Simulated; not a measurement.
# 1T-CdCl2 bilayer (AA) in a perpendicular field, part 3 of 3

Aim: how the 1T-CdCl2 bilayer (AA) screens a field along its normal, and what the field does to its bands. A positive field points along +c.

Plane-wave DFT, PBE-D3(BJ), built-in PAW.

So far, gap on the k-mesh (eV): step 2 (relaxing the slab) 3.76; step 3 (band structure, smearing width 0.02585 eV, field 0) 3.76; step 4 (band structure, smearing width 0.02585 eV, field 0.1 V/Å) 3.67; step 5 (band structure, smearing width 0.02585 eV, field -0.1 V/Å) 3.67; step 6 (band structure, smearing width 0.02585 eV, field 0.2 V/Å) 3.52.

### 7. Atoms held, field 0.3 V/Å

input.yaml

```yaml
crystal:
  lattice:
    - [3.8508037389, 0.0, 0.0]
    - [-1.9254018695, 3.3348938629, 0.0]
    - [0.0, 0.0, 26.7826937755]
  atoms:
    - { symbol: Cl, position: [0.6666666667, 0.3333333333, 0.3360378936] }
    - { symbol: Cd, position: [0.0, 0.0, 0.3903246474] }
    - { symbol: Cl, position: [0.3333333333, 0.6666666667, 0.4443091021] }
    - { symbol: Cl, position: [0.6666666667, 0.3333333333, 0.5556908979] }
    - { symbol: Cd, position: [0.0, 0.0, 0.6096753526] }
    - { symbol: Cl, position: [0.3333333333, 0.6666666667, 0.6639621064] }
kpoints:
  mp_grid: { grid: [12, 12, 1] }
  band_path:
    path: [[0, 0, 0], [0.5, 0, 0], [0.33333333, 0.33333333, 0], [0, 0, 0]]
    npoints: 16
hamiltonian:
  xc: pbe
  dispersion: d3bj
scf:
  occupations: { method: fermi_dirac, width: 0.02585 }
  convergence: { dr2_threshold: 1.0e-10 }
efield:
  axis: 3
  dipole_correction: true
  ramp_position: 0.9495
  ramp_width: 0.1009
  amplitude: 0.3
output:
  write_potential: true
  write_density: true
  volumetric_format: npy
```

The run is started by

```console
> dft run input.yaml --threads 2 --pin off --max-ram 3072MiB --backend cpu --events-out ev --progress --plain --runs-dir out
```

Numbers of over 12 decimals in the logs are rounded to 6 here.

The log of the run:

```text
[...]
Crystal: 6 atoms, lattice volume = 343.944 Å³
Basis set: ecut = 420 eV, 6749 PW (Γ)
Bands: 41, of which v1, the nominal top of the filled ones, is band 34 counted from 1 (33 counted from 0)
Symmetry: 6 space group operations
k-points: 19 of 144 (time reversal used)
[...]
k-point 0: bands = [... 30 lower, -3.1427, -3.1270, -2.5916, -2.5916, 0.7502, 1.5311, 3.0984, 3.5265, ... 3 higher]
  k-point 1: bands = [... 30 lower, -3.1698, -3.0789, -2.7389, -2.6018, 0.9517, 1.6852, 3.3102, 3.6335, ... 3 higher]
  k-point 2: bands = [... 30 lower, -3.2064, -3.1380, -2.9507, -2.6225, 1.3920, 2.0314, 3.7041, 4.0152, ... 3 higher]
  k-point 18: bands = [... 30 lower, -3.5220, -3.4776, -2.8838, -2.8154, 2.1555, 2.7644, 5.2816, 5.3350, ... 3 higher]
[key lines of the parts left out:]
SCF converged after 11 iterations
Free energy (F): -20834.740453 eV
Fermi energy:    -0.889879 eV
Dipole field:    D = 0.088947 V/Å  (p = 0.169067 e·Å, saw-weighted, corrected)
```

It took 54 s on 2 threads of Intel Xeon at 2.50GHz (Skylake/Cascade Lake), shared host; peak memory 0.68 GiB; 1.8 min of CPU time.

The dipole is 0.169 e·Å, and the gap 3.342 eV.

### 8. Response, atoms held

This step: plane-wave DFT, PBE-D3(BJ), built-in PAW; response to a field along the normal, atoms held.

The dipoles give the slope, and the difference of two potentials shows where the field is screened.

Numbers from this step:

```yaml
equivalent_conductor_thickness_p_eps_0ae: 7.938 Å
distance_between_the_outer_atoms: 8.783 Å
```

Dipole of the cell against applied field:

```
applied field (V/Å)  dipole of the cell (e·Å)
             -0.100                   -0.0563
              0.000                   -4.9e-6
              0.100                    0.0563
              0.200                     0.113
              0.300                     0.169
```

Local field over the applied field, running mean. From the potentials at -0.1 and 0.1 V/Å; running mean over 2.8 Å. Local field over applied field against z:

```
z (Å)  local field over applied field
  4.5                           1.000
  5.0                           0.998
  5.5                           0.994
  6.0                           0.981
  6.5                           0.945
  7.0                           0.862
  7.5                           0.735
  8.0                           0.589
  8.5                           0.447
  9.0                           0.329
  9.5                           0.246
 10.0                           0.203
 10.5                           0.193
 11.0                           0.210
 11.5                           0.259
 12.0                           0.335
 12.5                           0.416
 13.0                           0.467
 13.5                           0.478
 14.0                           0.450
 14.5                           0.382
 15.0                           0.300
 15.5                           0.233
 16.0                           0.199
 16.5                           0.194
 17.0                           0.217
 17.5                           0.277
 18.0                           0.376
 18.5                           0.507
 19.0                           0.653
 19.5                           0.794
 20.0                           0.904
 20.5                           0.965
 21.0                           0.989
 21.5                           0.997
 22.0                           0.999
 22.5                           1.000
```

The induced electron density oscillates, so the rows of the table below give means over windows of 2.83 Å about each position, cut where the curve ends. Its maxima inside the range that stand out by 2 % of the span (Å: e/Å³ per V/Å): 8.2: 0.00350, 11.0: 8.0e-4, 14.1: 0.00306, 17.0: 8.2e-4. Its minima: 9.8: -8.2e-4, 12.6: -0.00306, 15.8: -8.0e-4, 18.6: -0.00350.

Electrons, planar mean, per unit field. The induced electron density by z; means over each step:

```
z (Å)  induced electron density (e/Å³ per V/Å)
 5.43                                   6.6e-5
 8.26                                  0.00156
11.09                                  -4.3e-4
13.92                                   4.5e-4
16.75                                  -2.5e-4
19.58                                 -0.00139
22.41                                  -7.1e-6
```

The smaller of the gaps on the path and on the k-mesh, counted as 0 under 0.03 eV; in a wide-gap layer a fall can come from a state in the tilted vacuum. The gap by applied field:

```
applied field (V/Å)  gap (eV)
             -0.100      3.67
              0.000      3.76
              0.100      3.67
              0.200      3.52
              0.300      3.34
```

By hand: between -0.1 and 0.1 V/Å the dipole changes by 0.1127 e·Å, a slope of 0.5634 e·Å²/V. A perfect conductor of thickness t has p = ε₀AEt, so t = 180.95 × 0.5634 / 12.842 = 7.94 Å (e/ε₀ = 180.95 V·Å, A in Å²).

The induced dipole is that of a conductor 7.94 Å thick.

### 9. Outcome

- gap without field: 3.76 eV
- ionisation energy, upper face: 7.98 eV
- electron affinity, upper face: 4.22 eV
- equivalent conductor thickness, atoms held: 7.94 Å

In words: The induced dipole equals that of a perfect conductor 7.94 Å thick, while the outer atoms lie 8.78 Å apart; an out-of-plane ε follows only once a thickness t is chosen, by 1 − 1/ε = 7.94 Å / t. The gap goes from 3.76 eV to 3.34 eV at 0.3 V/Å. In a field the lowest empty level of a wide-gap layer can be a state in the vacuum, whose place depends on the cell. With the field reversed the gap is 3.67 eV at -0.1 V/Å. Semilocal functionals give gaps that are too small, and excitons are not included. Spin-orbit coupling is left out, which matters for the bands of elements this heavy.

[Logs are printed without paths, hosts, clocks, repeated set-up lines and the standing remarks that a program may print on its own settings, such as how far it seeks lower states.]

[Hosts, paths, dates, database ids (printed as entryN), source tags and the programs' standing remarks are cut or masked in the printed files.]

[Maps of the electrostatic potential energy from the program leave out the sawtooth potential of an applied field or a dipole correction, so their vacuum need not be flat; planar profiles and work functions include it.]
